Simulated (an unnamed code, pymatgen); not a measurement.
**Indexing a powder pattern**

A single-phase powder gives the lines below with neutrons of λ = 1.225 Å. Its formula is NaBr6N. Its calculated density is 4.42 g/cm³.

The pattern is calculated, not measured: kinematic powder neutron diffraction, constant wavelength, bound coherent scattering lengths of natural elements, Lorentz factor 1/(sin² θ cos θ), nuclear scattering alone (pymatgen; isotropic B of 0.35 Å² (Br), 0.37 Å² (Na) and 0.38 Å² (N)). In this Laue class inequivalent planes fall at the same angle; a line is named by one strong member, which may differ between radiations. Listed are lines of intensity 2 or more between 5° and 45°.

```
2θ (°)   d (Å)      I
13.299  5.2895   14.9
14.020  5.0189   18.1
19.370  3.6408   55.7
23.991  2.9470   34.7
24.406  2.8977    2.9
28.255  2.5094   15.4
30.351  2.3398  100.0
31.347  2.2672   32.9
32.005  2.2218   10.3
34.488  2.0662    2.2
35.093  2.0316    3.7
37.396  1.9106    9.8
37.675  1.8970    9.3
39.323  1.8204   20.8
40.655  1.7632   34.8
41.944  1.7113    2.1
42.702  1.6823   12.0
42.953  1.6730   52.0
43.957  1.6366    7.6
```

**Task.** Index the lines, give the cell and say what the absences tell of the space group.

A cell with hexagonal axes accounts for every line: 1/d² = 4(h² + hk + k²)/(3a²) + l²/c². Least squares over the listed lines gives 4/(3a²) = 0.013233 and 1/c² = 0.022508 Å⁻².

| 2θ (°) | 1/d² obs | hkl | 1/d² calc |
| --- | --- | --- | --- |
| 13.299 | 0.03574 | 101 | 0.03574 |
| 14.020 | 0.03970 | 110 | 0.03970 |
| 19.370 | 0.07544 | 021 | 0.07544 |
| 23.991 | 0.11514 | 211 | 0.11514 |
| 24.406 | 0.11910 | 300 | 0.11910 |
| 28.255 | 0.15880 | 220 | 0.15880 |
| 30.351 | 0.18266 | 122 | 0.18267 |
| 31.347 | 0.19454 | 131 | 0.19454 |
| 32.005 | 0.20258 | 003 | 0.20257 |
| 34.488 | 0.23424 | 401 | 0.23424 |
| 35.093 | 0.24227 | 113 | 0.24227 |
| 37.396 | 0.27394 | 321 | 0.27394 |
| 37.675 | 0.27790 | 410 | 0.27790 |
| 39.323 | 0.30176 | 042 | 0.30176 |
| 40.655 | 0.32167 | 303 | 0.32167 |
| 41.944 | 0.34146 | 232 | 0.34146 |
| 42.702 | 0.35333 | 051 | 0.35334 |
| 42.953 | 0.35730 | 330 | 0.35730 |
| 43.957 | 0.37336 | 104 | 0.37336 |

Cell: a = 10.0378 Å, c = 6.6655 Å; volume 581.6 Å³.

All indices obey -h+k+l=3n, so the lattice is rhombohedrally centred (R). The space group sets no further condition on zones or rows. Absences alone leave R3, R-3, R32, R3m and R-3m; intensities must choose among them.

Z = ρV/(1.6605 M) = 4.42 × 581.6/(1.6605 × 516.42) = 3.00, so Z = 3.

The structure behind the pattern is NaBr6N in R-3m (no. 166):

```csv
site,atom,x,y,z
18h,Br,0.2159,0.7841,0.4742
3b,Na,0,0,1/2
3a,N,0,0,0
```

A made-up structure: cell and coordinates come from a PBEsol relaxation of a made-up starting structure.

What the underlying runs cost (NaBr6N), all on 4 threads of Arm Neoverse V2, shared host:

| program | run | level | atoms | k-mesh | cutoff | wall time |
| --- | --- | --- | --- | --- | --- | --- |
| pymatgen | neutron powder pattern | – | – | – | – | 1.3 s |
| unnamed code | cell relaxation | PBEsol | 8 | 5×5×5 | 420 eV | 26 s |

[Logs are printed without paths, hosts, clocks, repeated set-up lines and the standing remarks that a program may print on its own settings, such as how far it seeks lower states.]

[A formula made up here can match a known compound.]
